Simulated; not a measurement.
## Decaying states in the gap of HfZrN2Cl2

Wanted: the relaxed cell of HfZrN2Cl2, its band edges and its decay constants. It is built by putting Zr for part of the Hf in the HfNCl structure of space group R-3m, with the volume rescaled by atomic radii. The parent structure comes from the Materials Project.

Main program and level: unnamed code; PBE DFT, plane waves, PAW files, in the first sound run; inputs show where later runs differ.

The structure was built from a prototype and need not be the compound's stable phase.

**1. Set-up**

It takes space group R3m (No. 160, trigonal). Conventional cell: a = 3.565 Å, b = 3.565 Å, c = 28.569 Å, α = 90.00°, β = 90.00°, γ = 120.00°. Nearest to Zr lie 4 N at 2.11 to 2.15 Å and 3 Cl at 2.74 Å. Nearest to Hf lie 4 N at 2.11 to 2.15 Å and 3 Cl at 2.74 Å. N has 3 Hf at 2.11 Å and 1 Zr at 2.15 Å nearest. Nearest to N lie 3 Zr at 2.11 Å and 1 Hf at 2.15 Å. Nearest to Cl lie 3 Zr at 2.74 Å. Nearest to Cl lie 3 Hf at 2.74 Å. It derives from HfNCl. Zr for part of the Hf in the HfNCl structure of space group R-3m. Farther neighbours and most contacts between anions are not listed.

Coordinates:

```cif
data_structure
_symmetry_space_group_name_H-M 'P 1'
_symmetry_Int_Tables_number 1
_cell_length_a 9.7430
_cell_length_b 9.7430
_cell_length_c 9.7430
_cell_angle_alpha 21.081
_cell_angle_beta 21.081
_cell_angle_gamma 21.081
_cell_volume 104.79
loop_
_atom_site_label
_atom_site_type_symbol
_atom_site_fract_x
_atom_site_fract_y
_atom_site_fract_z
_atom_site_occupancy
Zr1 Zr 0.87876 0.87876 0.87876 1
Hf2 Hf 0.12124 0.12124 0.12124 1
N3 N 0.80344 0.80344 0.80344 1
N4 N 0.19656 0.19656 0.19656 1
Cl5 Cl 0.60860 0.60860 0.60860 1
Cl6 Cl 0.39140 0.39140 0.39140 1
```

**2. Cell and atoms at rest**

The substituted atoms don't fit the parent's cell, so cell and atoms relax together. A small smearing keeps the run stable in case the gap closes on the way.

Contents of input.yaml:

```yaml
crystal:
  lattice:
    - [1.7822934483, 1.0290076021, 9.5231578063]
    - [-1.7822934483, 1.0290076021, 9.5231578063]
    - [0.0, -2.0580152043, 9.5231578063]
  atoms:
    - { symbol: Zr, position: [0.87876347, 0.87876347, 0.87876347] }
    - { symbol: Hf, position: [0.12123653, 0.12123653, 0.12123653] }
    - { symbol: "N", position: [0.80344154, 0.80344154, 0.80344154] }
    - { symbol: "N", position: [0.19655846, 0.19655846, 0.19655846] }
    - { symbol: Cl, position: [0.60859855, 0.60859855, 0.60859855] }
    - { symbol: Cl, position: [0.39140145, 0.39140145, 0.39140145] }
kpoints:
  mp_grid: { grid: [8, 8, 8] }
scf:
  occupations: { method: gaussian, width: 0.03 }
hamiltonian:
  xc: pbe
output:
  forces: true
  stress: true
relax:
  f_tol: 0.02
  max_steps: 60
  cell: {}
```

Launch:

```sh
$ dft run input.yaml --threads 2 --pin off --max-ram 4096MiB --backend cpu --events-out ev --progress --plain --runs-dir out
```

Numbers of over 12 decimals in the logs are rounded to 6 here.

What it wrote:

```text
basis.fft_grid_basis auto: the FFT boxes are laid along the combinations [[1, 0, -1], [0, 1, -1], [0, 0, 1]] of the cell's own vectors, 3.565, 3.565 and 9.743 Å long. The dense box has 24×24×72 points. Along the cell's own vectors, as sized, it would have 72×72×72, 9.00 times as many. Of the 6 symmetry operations that the crystal satisfies within crystal.symmetry.tolerance (time reversal apart; of a slab, those that  [...]
Engine: dft, x86_64-unknown-linux-gnu
Pseudopotentials: kind: paw
Pseudopotential: Zr, paw, valence charge 12, recommended cutoff 420 eV (normal), Zr.paw
Pseudopotential: Hf, paw, valence charge 26, recommended cutoff 420 eV (normal), Hf.paw
Pseudopotential: N, paw, valence charge 5, recommended cutoff 420 eV (normal), N.paw
Pseudopotential: Cl, paw, valence charge 7, recommended cutoff 420 eV (normal), Cl.paw
Functional definition: PBE
  parameter kappa = 0.804
  parameter beta = 0.066725
  exchange = pbe_x(kappa = kappa, mu = beta*pi^2/3)
  correlation = pbe_c(beta = beta)
Crystal: 6 atoms, lattice volume = 104.792 Å³
Basis set: ecut = 420 eV, 2011 PW (Γ), FFT grids on a1−a3, a2−a3, a3, exchange–correlation on 48×48×144 points (8 copies of the dense FFT grid, shifted against one another)
Bands: 38, of which v1, the nominal top of the filled ones, is band 31 counted from 1 (30 counted from 0)
Symmetry: 6 space group operations
Space group: R3m (ITA 160), of the structure as read, at distance tolerance 4.7e-5 Å
k-points: 65 of 512 (time reversal used)
Non-local potential: Zr, projectors of the file, l = 0: 3, l = 1: 2, l = 2: 2, l = 3: 2
Non-local potential: Hf, projectors of the file, l = 0: 3, l = 1: 2, l = 2: 2, l = 3: 3
Non-local potential: N, projectors of the file, l = 0: 2, l = 1: 2, l = 2: 1
Non-local potential: Cl, projectors of the file, l = 0: 2, l = 1: 2, l = 2: 2
PAW form: soft (Blöchl's): semilocal exchange-correlation on the pseudo side does not see the compensation charge
PAW one-centre angular grid: Zr, 590 points (default); XC on 64 Gauss nodes
PAW one-centre angular grid: Hf, 590 points (default); XC on 64 Gauss nodes
PAW one-centre angular grid: N, 110 points (default); XC on 64 Gauss nodes
PAW one-centre angular grid: Cl, 110 points (default); XC on 64 Gauss nodes
Initial density: superposition of atomic densities (neutral atoms: chi_scale 0, normalization atom), corrected by the library's trained network
Initial wavefunctions: pseudopotential atomic-orbital guess
Functional: x = pbe(κ = 0.804, μ = 0.219515), c = pbe(β = 0.066725)
SCF iter   1: F=—  HF=-22843.077252 eV  |F-HF|=—  |Δ(HF+E_count)|=         —  Δρ=3.16e-3  dr2=2.84e-2  ethr=1.77e-3  ⟨swp⟩=6.5  Hψ=9282  notcnv=0
preconditioner: auto → Resta (q_TF=auto, 2.500 Å⁻¹)  ε∞=4.5  [insulator: Δε(μ)=2.118 eV  Ē_g=14.068 eV  σ=0.030 eV  W_gap=1.00  n_scr=30 (ndim 8)  ℏωp=26.2 eV  f_vac=0.125  D(μ)=0.00/eV (n_scr^D=0)  ε∞_Penn≈4.5]
SCF iter   2: F=—  HF=-22843.072999 eV  |F-HF|=—  |Δ(HF+E_count)|=   4.25e-3  Δρ=1.75e-3  dr2=4.04e-3  ethr=4.58e-5  ⟨swp⟩=2.0  Hψ=4699  notcnv=0  defer=118
SCF iter   3: F=—  HF=-22843.073243 eV  |F-HF|=—  |Δ(HF+E_count)|=   2.44e-4  Δρ=7.79e-4  dr2=8.92e-4  ethr=6.52e-6  ⟨swp⟩=2.0  Hψ=3732  notcnv=0  defer=118
SCF iter   4: F=—  HF=-22843.073351 eV  |F-HF|=—  |Δ(HF+E_count)|=   1.09e-4  Δρ=2.85e-4  dr2=9.68e-5  ethr=1.44e-6  ⟨swp⟩=2.0  Hψ=3596  notcnv=0  defer=118
SCF iter   5: F=—  HF=-22843.073372 eV  |F-HF|=—  |Δ(HF+E_count)|=   2.07e-5  Δρ=8.92e-5  dr2=9.67e-6  ethr=1.56e-7  ⟨swp⟩=2.0  Hψ=3915  notcnv=0  defer=118
SCF iter   6: F=—  HF=-22843.073377 eV  |F-HF|=—  |Δ(HF+E_count)|=   4.90e-6  Δρ=4.88e-5  dr2=3.18e-6  ethr=1.56e-8  ⟨swp⟩=2.0  Hψ=4372  notcnv=0  defer=118
SCF iter   7: F=—  HF=-22843.073378 eV  |F-HF|=—  |Δ(HF+E_count)|=   5.52e-7  Δρ=1.35e-5  dr2=2.83e-7  ethr=5.13e-9  ⟨swp⟩=2.0  Hψ=3652  notcnv=0  defer=118
SCF iter   8: F=—  HF=-22843.073378 eV  |F-HF|=—  |Δ(HF+E_count)|=   3.99e-7  Δρ=1.14e-5  dr2=1.62e-7  ethr=1.61e-10  ⟨swp⟩=5.0  Hψ=9668  notcnv=0
SCF iter   9: F=-22843.073378 eV  HF=-22843.073378 eV  |F-HF|=6.73e-9  |Δ(HF+E_count)|=   3.21e-8  Δρ=2.55e-6  dr2=7.94e-9  ethr=1.61e-10  ⟨swp⟩=4.6  Hψ=8508  notcnv=0
SCF 1 converged in 9 iterations: F = -22843.073378 eV  dr2 = 7.94e-9
  greatest PAW one-centre occupation: 0.999 electrons in one spin orbital (limit 2), on the Hf atom at site 1 (counted from 0), in its partial waves of l = 0
relax step   1: F+E_penalty+E_count = -22843.07337791 eV  Δ(F+E_penalty+E_count) = +0.000e0 eV  max|allowed force component| = 5.344e-1 eV/Å  Δτ_max = 0.0000 Å  P = +4.796 GPa  Ω = 104.792 Å³  (9 SCF iters, dr2 threshold 1.00e-7 eV, accepted)
Crystal: 6 atoms, lattice volume = 110.824 Å³
Basis set: ecut = 420 eV, 2139 PW (Γ), FFT grids on a1−a3, a2−a3, a3, exchange–correlation on 48×48×144 points (8 copies of the dense FFT grid, shifted against one another)
Initial density: handed on by an earlier stage of this run
Initial wavefunctions: those handed on with the density
iter 1 solved again at ethr=8.29e-4 eV; its pass at ethr=3.10e-3 eV (dr2=5.14e-1 eV) is discarded
SCF iter   1: F=—  HF=-22843.237259 eV  |F-HF|=—  |Δ(HF+E_count)|=         —  Δρ=1.05e-2  dr2=5.20e-1  ethr=8.29e-4  ⟨swp⟩=1.2  Hψ=12865  notcnv=0
preconditioner: auto → Resta (q_TF=auto, 2.477 Å⁻¹)  ε∞=4.4  [insulator: Δε(μ)=2.058 eV  Ē_g=13.880 eV  σ=0.030 eV  W_gap=1.00  n_scr=30 (ndim 8)  ℏωp=25.4 eV  f_vac=0.148  D(μ)=0.00/eV (n_scr^D=0)  ε∞_Penn≈4.4]
SCF iter   2: F=—  HF=-22843.139145 eV  |F-HF|=—  |Δ(HF+E_count)|=   9.81e-2  Δρ=4.27e-3  dr2=5.63e-2  ethr=8.29e-4  ⟨swp⟩=2.2  Hψ=3551  notcnv=0
SCF iter   3: F=—  HF=-22843.126270 eV  |F-HF|=—  |Δ(HF+E_count)|=   1.29e-2  Δρ=2.03e-3  dr2=1.28e-2  ethr=9.08e-5  ⟨swp⟩=2.6  Hψ=3862  notcnv=0  defer=119
SCF iter   4: F=—  HF=-22843.123213 eV  |F-HF|=—  |Δ(HF+E_count)|=   3.06e-3  Δρ=1.01e-3  dr2=1.54e-3  ethr=2.07e-5  ⟨swp⟩=2.0  Hψ=3445  notcnv=0  defer=119
SCF iter   5: F=—  HF=-22843.123056 eV  |F-HF|=—  |Δ(HF+E_count)|=   1.57e-4  Δρ=3.36e-4  dr2=1.34e-4  ethr=2.49e-6  ⟨swp⟩=2.0  Hψ=4119  notcnv=0  defer=119
SCF iter   6: F=—  HF=-22843.123016 eV  |F-HF|=—  |Δ(HF+E_count)|=   3.96e-5  Δρ=1.63e-4  dr2=2.81e-5  ethr=2.17e-7  ⟨swp⟩=2.0  Hψ=4366  notcnv=0  defer=119
SCF iter   7: F=—  HF=-22843.123046 eV  |F-HF|=—  |Δ(HF+E_count)|=   2.95e-5  Δρ=5.32e-5  dr2=4.14e-6  ethr=4.53e-8  ⟨swp⟩=2.0  Hψ=3567  notcnv=0  defer=119
SCF iter   8: F=—  HF=-22843.123052 eV  |F-HF|=—  |Δ(HF+E_count)|=   6.34e-6  Δρ=3.17e-5  dr2=1.37e-6  ethr=6.67e-9  ⟨swp⟩=2.0  Hψ=3846  notcnv=0  defer=119
[...]
SCF 3 converged in 7 iterations: F = -22843.128583 eV  dr2 = 1.61e-7
relax step   3: F+E_penalty+E_count = -22843.12858345 eV  Δ(F+E_penalty+E_count) = -5.531e-3 eV  max|allowed force component| = 7.833e-2 eV/Å  Δτ_max = 0.0468 Å  P = -0.036 GPa  Ω = 111.060 Å³  energy of the carried Pulay correction = -7.849e-3 eV  (7 SCF iters, dr2 threshold 6.00e-7 eV, accepted)
[... from here on, the SCF cycles and remarks between the steps are left out ...]
relax step   4: F+E_penalty+E_count = -22843.12891883 eV  Δ(F+E_penalty+E_count) = -3.354e-4 eV  max|allowed force component| = 1.822e-2 eV/Å  Δτ_max = 0.0060 Å  P = +0.066 GPa  Ω = 111.287 Å³  energy of the carried Pulay correction = -8.125e-3 eV  (6 SCF iters, dr2 threshold 3.83e-7 eV, accepted)
relax step   5: F+E_penalty+E_count = -22843.12861009 eV  Δ(F+E_penalty+E_count) = +3.087e-4 eV  max|allowed force component| = 2.431e-2 eV/Å  Δτ_max = 0.0097 Å  P = +0.051 GPa  Ω = 111.646 Å³  energy of the carried Pulay correction = -8.560e-3 eV  (8 SCF iters, dr2 threshold 1.09e-8 eV, accepted)
relax step   6: F+E_penalty+E_count = -22843.12845212 eV  Δ(F+E_penalty+E_count) = +1.580e-4 eV  max|allowed force component| = 6.565e-3 eV/Å  Δτ_max = 0.0038 Å  P = +0.010 GPa  Ω = 111.802 Å³  energy of the carried Pulay correction = -8.749e-3 eV  (7 SCF iters, dr2 threshold 3.69e-8 eV, accepted)
relax step   7: F+E_penalty+E_count = -22843.14079200 eV  Δ(F+E_penalty+E_count) = -1.234e-2 eV  max|allowed force component| = 7.841e-3 eV/Å  Δτ_max = 0.0000 Å  P = +0.158 GPa  Ω = 111.802 Å³  stress off target by 2.36e-1 GPa  SCF on the basis re-selected at this cell (its energy is not comparable with the rows above)  (8 SCF iters)
relax step   8: F+E_penalty+E_count = -22843.14027691 eV  Δ(F+E_penalty+E_count) = +5.151e-4 eV  max|allowed force component| = 1.096e-2 eV/Å  Δτ_max = 0.0408 Å  P = +0.060 GPa  Ω = 113.401 Å³  energy of the carried Pulay correction = -1.973e-3 eV  (8 SCF iters, dr2 threshold 1.39e-7 eV, accepted)
relax step   9: F+E_penalty+E_count = -22843.13945705 eV  Δ(F+E_penalty+E_count) = +8.199e-4 eV  max|allowed force component| = 1.013e-2 eV/Å  Δτ_max = 0.0203 Å  P = +0.013 GPa  Ω = 114.215 Å³  energy of the carried Pulay correction = -3.025e-3 eV  (8 SCF iters, dr2 threshold 4.76e-8 eV, accepted)
relax step  10: F+E_penalty+E_count = -22843.13936624 eV  Δ(F+E_penalty+E_count) = +9.081e-5 eV  max|allowed force component| = 2.725e-3 eV/Å  Δτ_max = 0.0022 Å  P = +0.007 GPa  Ω = 114.300 Å³  energy of the carried Pulay correction = -3.138e-3 eV  (7 SCF iters, dr2 threshold 1.12e-8 eV, accepted)
relax step  11: F+E_penalty+E_count = -22843.14296423 eV  Δ(F+E_penalty+E_count) = -3.598e-3 eV  max|allowed force component| = 2.170e-3 eV/Å  Δτ_max = 0.0000 Å  P = +0.028 GPa  Ω = 114.300 Å³  stress off target by 7.01e-2 GPa  SCF on the basis re-selected at this cell (its energy is not comparable with the rows above)  (6 SCF iters)
relax step  12: F+E_penalty+E_count = -22843.14250000 eV  Δ(F+E_penalty+E_count) = +4.642e-4 eV  max|allowed force component| = 5.130e-3 eV/Å  Δτ_max = 0.0135 Å  P = +0.006 GPa  Ω = 114.847 Å³  energy of the carried Pulay correction = -6.520e-4 eV  (8 SCF iters, dr2 threshold 1.23e-8 eV, accepted)
relax step  13: F+E_penalty+E_count = -22843.14165928 eV  Δ(F+E_penalty+E_count) = +8.407e-4 eV  max|allowed force component| = 1.711e-2 eV/Å  Δτ_max = 0.0205 Å  P = +0.048 GPa  Ω = 115.573 Å³  energy of the carried Pulay correction = -1.553e-3 eV  (12 SCF iters, accepted)
relax step  14: F+E_penalty+E_count = -22843.14167145 eV  Δ(F+E_penalty+E_count) = -1.217e-5 eV  max|allowed force component| = 2.282e-3 eV/Å  Δτ_max = 0.0017 Å  P = -0.003 GPa  Ω = 115.584 Å³  energy of the carried Pulay correction = -1.566e-3 eV  (6 SCF iters, dr2 threshold 1.05e-8 eV, accepted)
iter 1 solved again at ethr=1.16e-7 eV; its pass at ethr=3.10e-3 eV (dr2=7.22e-5 eV) is discarded
SCF iter   1: F=—  HF=-22843.143302 eV  |F-HF|=—  |Δ(HF+E_count)|=         —  Δρ=5.37e-5  dr2=4.49e-7  ethr=1.16e-7  ⟨swp⟩=4.0  Hψ=17681  notcnv=0
SCF iter   2: F=—  HF=-22843.143348 eV  |F-HF|=—  |Δ(HF+E_count)|=   4.58e-5  Δρ=2.79e-5  dr2=1.54e-7  ethr=7.25e-10  ⟨swp⟩=2.3  Hψ=4521  notcnv=0
SCF iter   3: F=—  HF=-22843.143350 eV  |F-HF|=—  |Δ(HF+E_count)|=   1.52e-6  Δρ=1.35e-5  dr2=2.33e-8  ethr=2.48e-10  ⟨swp⟩=2.0  Hψ=3894  notcnv=0
SCF iter   4: F=—  HF=-22843.143350 eV  |F-HF|=—  |Δ(HF+E_count)|=   4.43e-7  Δρ=7.55e-7  dr2=3.52e-10  ethr=3.75e-11  ⟨swp⟩=2.0  Hψ=4092  notcnv=0
SCF iter   5: F=—  HF=-22843.143350 eV  |F-HF|=—  |Δ(HF+E_count)|=  3.17e-10  Δρ=4.05e-7  dr2=1.61e-10  ethr=1.00e-12  ⟨swp⟩=5.2  Hψ=10183  notcnv=0
SCF iter   6: F=-22843.143350 eV  HF=-22843.143350 eV  |F-HF|=2.18e-11  |Δ(HF+E_count)|=  2.18e-11  Δρ=1.73e-7  dr2=4.63e-11  ethr=1.00e-12  ⟨swp⟩=3.2  Hψ=10147  notcnv=0
SCF 15 converged in 6 iterations: F = -22843.143350 eV  dr2 = 4.63e-11
relax step  15: F+E_penalty+E_count = -22843.14334999 eV  Δ(F+E_penalty+E_count) = -1.679e-3 eV  max|allowed force component| = 2.450e-3 eV/Å  Δτ_max = 0.0000 Å  P = +0.000 GPa  Ω = 115.584 Å³  stress off target by 1.86e-2 GPa  SCF on the basis re-selected at this cell (its energy is not comparable with the rows above)  (6 SCF iters)
basis re-selected at this cell: Δ(F+E_penalty+E_count) = -1.679e-3 eV, ΔP = +0.004 GPa vs the last step (what re-selecting the basis moved, of the pressure what is left beyond the Pulay correction that the steps carried, after the strain that the cell walked since its last selection, with what the two solves' SCF thresholds leave and, on support functions, any second-order correction that the steps lacked; it is no m [...]
SCF converged after 6 iterations
Free energy (F): -22843.143350 eV
Harris-Foulkes:  -22843.143350 eV  (|F-HF|=2.18e-11)
Internal energy: -22843.143350 eV  (E = F + TS)
E sigma→0 (E₀):  -22843.143350 eV
Fermi energy:    8.778456 eV
--- Per-component energies (eV) ---
  E_band       = -402.847324
  E_kinetic    = 1339.961257
  E_local      = -15036.516201  (includes V_loc(G=0)·N_el)
  E_nonlocal   = -1018.099898
  E_hartree    = 6926.954945
  E_xc         = -797.922687
  E_vxc        = -856.307197  (∫ρ·V_xc dr)
  E_paw        = -11452.834411  (= ΣΔE_a)
  E_vpaw       = 1314.204696  (= ΣTr[D̂ρ^β])
  E_aug_tail   = 0.000399  (compensation charges beyond the density's cutoff)
  E_ewald      = -2804.686754
  E_smearing   = -0.000000  (= −TS)
  E_closure    = 0.000000  (closes the sum)
  Σ components = -22843.143350   (vs F -22843.143350, Δ=0.00e0)
--- Forces (eV/Å), atoms counted from 1 ---
  atom   1  Zr     0.00000000     0.00000000    -0.00223092
  atom   2  Hf     0.00000000    -0.00000000     0.00245034
  atom   3  N      0.00000000     0.00000000    -0.00098117
  atom   4  N      0.00000000    -0.00000000     0.00110347
  atom   5  Cl     0.00000000     0.00000000    -0.00001415
  atom   6  Cl     0.00000000     0.00000000    -0.00032412
  max |Σ_I F_I| component: 3.46e-6 eV/Å
--- Stress (GPa, compression-positive) ---
       -0.008715       0.000000      -0.000000
        0.000000      -0.008715      -0.000000
       -0.000000      -0.000000       0.018640
  P = ⅓ Tr σ = 0.0004 GPa (0.004 kbar)
--- Relaxed structure (12 steps of the walk, 12 accepted, 3 SCFs on fresh bases) ---
  F+E_penalty+E_count = -22843.14334999 eV   max|allowed force component| = 2.450e-3 eV/Å   (the final SCF, on the basis selected at the relaxed cell)
  cell:  # Å, volume = 115.5841 Å³
    - [1.806859, 1.043191, 10.220185]
    - [-1.806859, 1.043191, 10.220185]
    - [-3.065279232816959e-17, -2.086381, 10.220185]
  atoms:
    - { symbol: Zr, position: [0.876071, 0.876071, 0.876071] }
    - { symbol: Hf, position: [0.124156, 0.124156, 0.124156] }
    - { symbol: N, position: [0.804957, 0.804957, 0.804957] }
    - { symbol: N, position: [0.194497, 0.194497, 0.194497] }
    - { symbol: Cl, position: [0.601950, 0.601950, 0.601950] }
    - { symbol: Cl, position: [0.398369, 0.398369, 0.398369] }
```

It took 1.7 min on 2 threads of Intel Xeon Platinum 8559C (Emerald Rapids), shared host; peak memory 0.61 GiB; 3.3 min of CPU time.

Relaxation path:

| step | energy less that of the first step (eV) | largest force component (eV/Å) | pressure (GPa) | volume (Å³) |
| --- | --- | --- | --- | --- |
| 1 | 0.0000 | 0.5344 | 4.80 | 104.79 |
| 2 | -0.0497 | 0.1891 | -1.10 | 110.82 |
| 3 | -0.0552 | 0.0783 | -0.04 | 111.06 |
| 4 | -0.0555 | 0.0182 | 0.07 | 111.29 |
| 5 | -0.0552 | 0.0243 | 0.05 | 111.65 |
| 6 | -0.0551 | 0.0066 | 0.01 | 111.80 |
| 7* | -0.0674 | 0.0078 | 0.16 | 111.80 |
| 8 | -0.0669 | 0.0110 | 0.06 | 113.40 |
| 9 | -0.0661 | 0.0101 | 0.01 | 114.21 |
| 10 | -0.0660 | 0.0027 | 0.01 | 114.30 |
| 11* | -0.0696 | 0.0022 | 0.03 | 114.30 |
| 12 | -0.0691 | 0.0051 | 0.01 | 114.85 |
| 13 | -0.0683 | 0.0171 | 0.05 | 115.57 |
| 14 | -0.0683 | 0.0023 | 0.00 | 115.58 |
| 15* | -0.0700 | 0.0024 | 0.00 | 115.58 |

Relaxation steps marked * repeat the geometry before them on a plane-wave basis chosen anew for their cell, so energy and pressure can jump there.

The run keeps the 6 symmetry operations that it works with, so distortions that break them were not tested.

| conventional cell, symmetrised | before | after | change |
| --- | --- | --- | --- |
| a (Å) | 3.565 | 3.614 | +1.4 % |
| b (Å) | 3.565 | 3.614 | +1.4 % |
| c (Å) | 28.569 | 30.661 | +7.3 % |
| volume (Å³/atom) | 17.47 | 19.26 | +10.3 % |

The atoms that moved most (Å, as changes of fractional coordinates times the final cell):

```
atom     dx     dy      dz  length
 Cl6  0.000  0.000   0.214   0.214
 Cl5  0.000  0.000  -0.204   0.204
 Hf2  0.000  0.000   0.090   0.090
 Zr1  0.000  0.000  -0.083   0.083
  N4  0.000  0.000  -0.063   0.063
  N3  0.000  0.000   0.046   0.046
```

The relaxed structure:

```cif
data_structure
_symmetry_space_group_name_H-M 'P 1'
_symmetry_Int_Tables_number 1
_cell_length_a 10.4310
_cell_length_b 10.4310
_cell_length_c 10.4310
_cell_angle_alpha 19.950
_cell_angle_beta 19.950
_cell_angle_gamma 19.950
_cell_volume 115.58
loop_
_atom_site_label
_atom_site_type_symbol
_atom_site_fract_x
_atom_site_fract_y
_atom_site_fract_z
_atom_site_occupancy
Zr1 Zr 0.87607 0.87607 0.87607 1
Hf2 Hf 0.12416 0.12416 0.12416 1
N3 N 0.80496 0.80496 0.80496 1
N4 N 0.19450 0.19450 0.19450 1
Cl5 Cl 0.60195 0.60195 0.60195 1
Cl6 Cl 0.39837 0.39837 0.39837 1
```

Numbers from this step:

```
free energy  : -22843.1433 eV
Fermi energy : 8.778 eV
pressure     : 4.03e-4 GPa
```

The largest force component on a free atom ends at 0.0024 eV/Å.

(Part 1 of 3 ends here.)

[Logs are printed without paths, hosts, clocks, repeated set-up lines and the standing remarks that a program may print on its own settings, such as how far it seeks lower states.]

[Hosts, paths, dates, database ids (printed as entryN), source tags and the programs' standing remarks are cut or masked in the printed files.]
